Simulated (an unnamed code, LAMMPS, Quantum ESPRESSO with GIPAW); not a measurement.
# Melt-quench, DFT and GIPAW on a model aluminophosphate glass, part 3 of 3

LAMMPS, the unnamed code and Quantum ESPRESSO with GIPAW; PBEsol.

So far. Step 3 (Electric field gradients): The largest coupling is 18.5 MHz, on Al10 (Al[4]).

**5. GIPAW: job nmr**

Level of this step: DFT, PBEsol, plane-wave PAW (pslibrary 1.0.0 recipes), scalar-relativistic, GIPAW shieldings (Quantum ESPRESSO with GIPAW).

Linear response to a magnetic field of long wavelength gives the induced current, and from it the shielding tensor of every atom at once.

The input, nmr.in:

```
&inputgipaw
  job = 'nmr'
  prefix = 'x'
  tmp_dir = './tmp/'
  restart_mode = 'from_scratch'
  verbosity = 'low'
  q_gipaw = 0.01
  spline_ps = .true.
  conv_threshold = 1.0d-12
  use_nmr_macroscopic_shape = .true.
  pawproj(1) = .true.
  pawproj(2) = .true.
  pawproj(3) = .true.
  pawproj(4) = .true.
/
```

Launch:

```
$ mpirun -np 4 gipaw.x -in nmr.in > nmr.out
```

Output:

```text
[banner, memory and clock lines left out]
[a note of our patched build left out]

     Parallelizing q-star over 1 images

     IMPORTANT: XC functional enforced from input :
     Exchange-correlation= PBESOL
                           (   1   4  10   8   0   0   0)
     Any further DFT definition will be discarded
     Please, verify this is what you really want

     Check: negative core charge=   -0.000003
[...]
alpha_pv=     83.8896 eV

     spline_ps is .false., expect some extrapolation errors

     q-space interpolation up to    60.00 Rydberg

     GIPAW job: nmr
     NMR macroscopic correction: yes
             0.6667          0.0000          0.0000
             0.0000          0.6667          0.0000
             0.0000          0.0000          0.6667
[...]
Computing the magnetic susceptibility     isolve=0    ethr=  0.1000E-11
     Starting from scratch
     k-point #    1 of     1      pool #  1

     End of magnetic susceptibility calculation

     f-sum rule (1st term):
          -168.4619          0.1337          0.2547
             0.1334       -168.5286          0.2093
             0.2702          0.2011       -168.4630

     f-sum rule (2nd term):
            -4.0194         -0.0008         -0.0078
             0.0003         -3.9816         -0.0116
            -0.0075         -0.0105         -3.9955

     f-sum rule (should be  -172.4384):
          -172.4813          0.1328          0.2470
             0.1338       -172.5103          0.1977
             0.2627          0.1906       -172.4585

[... susceptibilities left out ...]
     Contributions to the NMR chemical shifts: -------------------------------

     Macroscopic shape contribution in ppm:                    7.86
             7.8012          0.0233          0.0593
             0.0010          7.7409          0.0455
             0.0241          0.0800          8.0276

     Core contribution in ppm:

     Atom  1  P   pos: (  0.217818  0.977926  0.759036)  core sigma:         907.87
     Atom  2  P   pos: (  0.910371  0.428326  0.374710)  core sigma:         907.87
     Atom  3  P   pos: (  0.602259  0.553156  0.601358)  core sigma:         907.87
     Atom  4  P   pos: (  0.386992  0.490233  0.101285)  core sigma:         907.87
     Atom  5  P   pos: (  0.938489  0.778470  0.216956)  core sigma:         907.87
     Atom  6  P   pos: (  0.819371  0.102172  0.796334)  core sigma:         907.87
     Atom  7  Al  pos: (  0.343133  0.901399  0.143475)  core sigma:         765.91
     Atom  8  Al  pos: (  0.779308  0.471061  0.971571)  core sigma:         765.91
     Atom  9  Al  pos: (  0.629039  0.942960  0.443087)  core sigma:         765.91
     Atom 10  Al  pos: (  0.293267  0.295659  0.478894)  core sigma:         765.91
     Atom 11  Li  pos: (  0.231054  0.565257  0.757844)  core sigma:           0.00
     Atom 12  Li  pos: (  0.625364  0.159782  0.128653)  core sigma:           0.00
     Atom 13  O   pos: (  0.244462  0.792318  0.695266)  core sigma:         270.50
     Atom 14  O   pos: (  0.727527  0.424873  0.480877)  core sigma:         270.50
     Atom 15  O   pos: (  0.563382  0.396267  0.041604)  core sigma:         270.50
     Atom 16  O   pos: (  0.810012  0.912650  0.294694)  core sigma:         270.50
     Atom 17  O   pos: (  0.288744  0.115620  0.624393)  core sigma:         270.50
[...]
Atom 34  O   pos: (  0.872280  0.354709  0.192297)  core sigma:         270.50

     Bare contribution in ppm:

     Atom  1  P   pos: (  0.217818  0.977926  0.759036)  bare sigma:         -37.75
[...]
Atom  2  P   pos: (  0.910371  0.428326  0.374710)  bare sigma:         -39.60
[...]
Atom  3  P   pos: (  0.602259  0.553156  0.601358)  bare sigma:         -38.85
[...]
Atom  4  P   pos: (  0.386992  0.490233  0.101285)  bare sigma:         -39.79
[...]
Atom 10  Al  pos: (  0.293267  0.295659  0.478894)  Total sigma:         538.27
[...]
Al     10    anisotropy:     60.97    eta:    0.0754
[...]
Atom 11  Li  pos: (  0.231054  0.565257  0.757844)  Total sigma:          87.92
[...]
Li     11    anisotropy:     12.15    eta:    0.7113
[...]
Atom 12  Li  pos: (  0.625364  0.159782  0.128653)  Total sigma:          88.34
[...]
Li     12    anisotropy:     -9.69    eta:    0.3401
[...]
Atom 13  O   pos: (  0.244462  0.792318  0.695266)  Total sigma:         158.62
[...]
O      13    anisotropy:     84.61    eta:    0.2085
[...]
Atom 14  O   pos: (  0.727527  0.424873  0.480877)  Total sigma:         128.03
[...]
O      14    anisotropy:    110.48    eta:    0.1041
[...]
Atom 15  O   pos: (  0.563382  0.396267  0.041604)  Total sigma:         168.72
[...]
O      15    anisotropy:     90.23    eta:    0.1624
[...]
Atom 16  O   pos: (  0.810012  0.912650  0.294694)  Total sigma:         176.50
[...]
O      16    anisotropy:     84.57    eta:    0.1526
[...]
Atom 17  O   pos: (  0.288744  0.115620  0.624393)  Total sigma:         171.08
[...]
O      17    anisotropy:     78.12    eta:    0.4681
[...]
Atom 18  O   pos: (  0.865032  0.300296  0.826540)  Total sigma:         167.77
[...]
O      18    anisotropy:     80.84    eta:    0.3173
[...]
Atom 19  O   pos: (  0.692369  0.592245  0.775433)  Total sigma:         155.10
[...]
O      19    anisotropy:     63.68    eta:    0.1309
[...]
Atom 20  O   pos: (  0.428840  0.444578  0.617466)  Total sigma:         178.44
[...]
O      20    anisotropy:     77.42    eta:    0.2962
[...]
Atom 21  O   pos: (  0.053802  0.335775  0.482992)  Total sigma:         170.79
[...]
O      21    anisotropy:     82.30    eta:    0.4679
[...]
Atom 22  O   pos: (  0.573318  0.722810  0.496831)  Total sigma:         170.89
[...]
O      22    anisotropy:     98.52    eta:    0.3713
[...]
Atom 23  O   pos: (  0.718728  1.023521  0.947877)  Total sigma:         143.85
[...]
O      23    anisotropy:     81.61    eta:    0.6401
[...]
Atom 24  O   pos: (  0.304667  1.017113  0.941142)  Total sigma:         177.43
[...]
O      24    anisotropy:     79.47    eta:    0.2620
[...]
Atom 25  O   pos: (  0.439555  0.688162  0.132883)  Total sigma:         169.09
[...]
O      25    anisotropy:     81.89    eta:    0.2851
[...]
Atom 26  O   pos: (  0.342365  0.397310  0.279639)  Total sigma:         166.94
[...]
O      26    anisotropy:     94.01    eta:    0.5435
[...]
Atom 27  O   pos: (  0.233956  0.471812  0.975306)  Total sigma:         166.07
[...]
O      27    anisotropy:     62.24    eta:    0.6166
[...]
Atom 28  O   pos: (  0.118481  0.864165  0.199561)  Total sigma:         188.06
[...]
O      28    anisotropy:     89.61    eta:    0.1501
[...]
Atom 29  O   pos: (  0.007370  0.004177  0.774809)  Total sigma:         144.29
[...]
O      29    anisotropy:    128.80    eta:    0.0372
[...]
Atom 30  O   pos: (  0.966036  0.631162  0.373699)  Total sigma:         124.87
[...]
O      30    anisotropy:     82.15    eta:    0.4423
[...]
Atom 31  O   pos: (  0.724619  0.073257  0.613876)  Total sigma:         189.15
[...]
O      31    anisotropy:     91.95    eta:    0.2410
[...]
Atom 32  O   pos: (  0.466280  0.031617  0.298326)  Total sigma:         232.43
[...]
O      32    anisotropy:    -47.46    eta:    0.5868
[...]
Atom 33  O   pos: (  0.873990  0.677241  0.054995)  Total sigma:         179.52
[...]
O      33    anisotropy:     52.92    eta:    0.1984
[...]
Atom 34  O   pos: (  0.872280  0.354709  0.192297)  Total sigma:         157.36
[...]
O      34    anisotropy:     56.20    eta:    0.8032
[...]
```

This build of gipaw.x prints that it isn't audited and that its numbers are no references by themselves.

The f-sum rule, a check on cutoff and mesh, is missed by at most 0.072 electrons on its diagonal, or 0.002 an atom. Its off-diagonal terms don't vanish on a single k-point.

**6. NMR parameters atom by atom**

To read the numbers as a spectroscopist would, each atom is sorted by its first and second neighbours.

The shape term of the log (7.86 ppm) is taken off the shieldings. Neighbours count within bond cut-offs, each next neighbour once, also across a shared edge; Qn counts bridges to any network cation, and angles are those at anions between two network cations; modifiers count anions within a fixed reach (Li 2.6, Na and Ca 3.0, Sr 3.2, Ba 3.4, K 3.45 Å to O), and bonds to H stay out of an anion's mean; (×n) marks like atoms. Qn is a tetrahedron with n bridging anions; a number in brackets is a coordination number. C_Q is for 27Al, 7Li and 17O.

```csv
atom,surroundings,further,mean bond (Å),bridge angle (°),σ_iso (ppm),span (ppm),C_Q (MHz),η_Q
P1,Q3,"next 2 Al, 1 P",1.542,152,323.0,184.3,-,-
P2,Q4,"next 2 Al, 2 P",1.548,135,310.5,178.3,-,-
P3,Q4,"next 3 Al, 1 P",1.544,142,315.4,156.8,-,-
P4,Q3,next 3 Al,1.541,152,299.7,138.1,-,-
P5,Q4,"next 3 Al, 1 P",1.539,145,320.8,152.6,-,-
P6,Q3,"next 2 Al, 1 P",1.548,149,312.6,184.3,-,-
Al7,Al[4],"next 1 Al, 3 P",1.768,141,502.3,60.3,7.60,0.54
Al8,Al[5],next 5 P,1.852,137,535.2,69.9,-5.44,0.35
Al9,Al[4],"next 1 Al, 3 P",1.764,144,508.5,77.8,-7.60,0.70
Al10,Al[4],next 4 P,1.780,154,530.4,62.6,-18.53,0.72
Li11,Li[3],-,1.861,-,80.06,15.0,0.353,0.67
Li12,Li[4],-,2.048,-,80.48,10.8,-0.240,0.67
O13,non-bridging P-O,near 1 Li,1.487,-,150.8,-,-5.18,0.05
O14,bridging P-O-P,-,1.605,141,120.2,-,-9.23,0.28
O15,bridging Al-O-P,near 1 Li,1.681,135,160.9,-,-6.45,0.39
O16,bridging Al-O-P,-,1.642,145,168.6,-,-6.80,0.18
O17,bridging Al-O-P,-,1.640,160,163.2,-,-7.37,0.14
O18,bridging Al-O-P,-,1.673,134,159.9,-,-6.94,0.24
O19,bridging Al-O-P,-,1.676,139,147.2,-,-6.38,0.05
O20,bridging Al-O-P,near 1 Li,1.689,138,170.6,-,-7.05,0.36
O21,bridging Al-O-P,-,1.671,140,162.9,-,-6.84,0.05
O22,bridging Al-O-P,-,1.632,152,163.0,-,-6.84,0.03
O23,non-bridging P-O,near 1 Li,1.488,-,136.0,-,-5.20,0.14
O24,bridging Al-O-P,-,1.659,137,169.6,-,-7.01,0.16
O25,bridging Al-O-P,-,1.658,141,161.2,-,-6.73,0.09
O26,bridging Al-O-P,-,1.633,180,159.1,-,-7.26,0.11
O27,non-bridging P-O,near 1 Li,1.495,-,158.2,-,-5.18,0.16
O28,bridging Al-O-P,-,1.632,162,180.2,-,-6.97,0.04
O29,bridging P-O-P,-,1.599,160,136.4,-,-9.86,0.06
O30,bridging P-O-P,-,1.604,129,117.0,-,-7.86,0.43
O31,bridging Al-O-P,-,1.662,154,181.3,-,-7.54,0.14
O32,bridging Al-O-Al,near 1 Li,1.772,124,224.6,-,-3.17,0.38
O33,bridging Al-O-P,-,1.665,146,171.7,-,-6.97,0.19
O34,bridging Al-O-P,near 1 Li,1.752,131,149.5,-,-6.15,0.34
```

Gathered by surroundings (P_Q = |C_Q| (1 + η²/3)^½):

```csv
nucleus,surroundings,atoms,scale,mean (ppm),range (ppm),mean P_Q (MHz)
31P,Q3,3,σ_iso,311.8,299.7 to 323.0,-
31P,Q4,3,σ_iso,315.6,310.5 to 320.8,-
27Al,Al[4],3,σ_iso,513.7,502.3 to 530.4,12.07
27Al,Al[5],1,σ_iso,535.2,-,5.55
7Li,Li[3],1,σ_iso,80.06,-,0.379
7Li,Li[4],1,σ_iso,80.48,-,0.257
17O,bridging P-O-P,3,σ_iso,124.5,117.0 to 136.4,9.11
17O,non-bridging P-O,3,σ_iso,148.3,136.0 to 158.2,5.20
17O,bridging Al-O-P,15,σ_iso,164.6,147.2 to 181.3,6.93
17O,bridging Al-O-Al,1,σ_iso,224.6,-,3.25
```

**7. Outcome**

| Item | Value |
| --- | --- |
| non-bridging anions per network cation | 0.30 |
| 31P in Q3 | 3 atoms, mean σ_iso 311.8 ppm |
| 31P in Q4 | 3 atoms, mean σ_iso 315.6 ppm |
| 27Al, Al with 4 neighbours | 3 atoms, mean σ_iso 513.7 ppm, mean P_Q 12.07 MHz |
| 27Al, Al with 5 neighbours | 1 atom, mean σ_iso 535.2 ppm, mean P_Q 5.55 MHz |
| 7Li, Li with 3 neighbours | 1 atom, mean σ_iso 80.06 ppm, mean P_Q 0.38 MHz |
| 7Li, Li with 4 neighbours | 1 atom, mean σ_iso 80.48 ppm, mean P_Q 0.26 MHz |
| 17O, bridging P-O-P | 3 atoms, mean σ_iso 124.5 ppm, mean P_Q 9.11 MHz |
| 17O, non-bridging P-O | 3 atoms, mean σ_iso 148.3 ppm, mean P_Q 5.20 MHz |
| 17O, bridging Al-O-P | 15 atoms, mean σ_iso 164.6 ppm, mean P_Q 6.93 MHz |
| 17O, bridging Al-O-Al | 1 atom, mean σ_iso 224.6 ppm, mean P_Q 3.25 MHz |

What this shows: The 34 atoms fall into 10 classes of surroundings; 31P covers σ_iso 299.7 to 323.0 ppm over Q3 and Q4. The mean 31P shift (read from the shieldings) falls with the number of bridging anions, by 4 ppm per bridge from Q3 to Q4, the order on which Qn assignments rest, though the sites also differ in their next neighbours, which move the shift too. Higher coordination shields Al: the mean shift (read from the shieldings) drops by 22 ppm for each further neighbour, judged on single atoms in some classes. Non-bridging oxygens have smaller couplings than bridging ones (mean P_Q 5.2 against 7.1 MHz), as their bonds to the modifiers are more ionic. The shares of structural units belong to this one small cell, cooled at 50 K/ps, and are not those of a real glass; strain and the lack of motion tend to raise C_Q of tetrahedral and modifier sites. The cell's shape was held, which leaves principal stresses that differ by up to 6.6 GPa. In tests on four oxide crystals this set-up gave field gradients 4 to 9 % above those of a second PAW code at oxygen, and 6 % below at Al in corundum. The response used a single k-point, (¼, ¼, ¼). In tests on three oxide cells of about 25 atoms that left errors of 1 to 3.5 ppm on Si and Al, under 1 ppm on B, Li and H and 5 to 12 ppm on O (r.m.s., against a shifted 2×2×2 mesh); other nuclei were not tested. Spans missed by up to 10 ppm on Si and Al and by tens of ppm on O, so none are given for anions.

[Banner, clock, file and message-heading lines were taken out of the pw.x and gipaw.x logs.]

[Logs are printed without paths, hosts, clocks, repeated set-up lines and the standing remarks that a program may print on its own settings, such as how far it seeks lower states.]

[Hosts, paths, dates, database ids (printed as entryN), source tags and the programs' standing remarks are cut or masked in the printed files.]

[Where a shifted k mesh is named, it is that of the shielding runs; field gradients and relaxations by the unnamed code can have run on the unshifted mesh.]

[This study's Quantum ESPRESSO runs used a patched development version (8.0dev).]
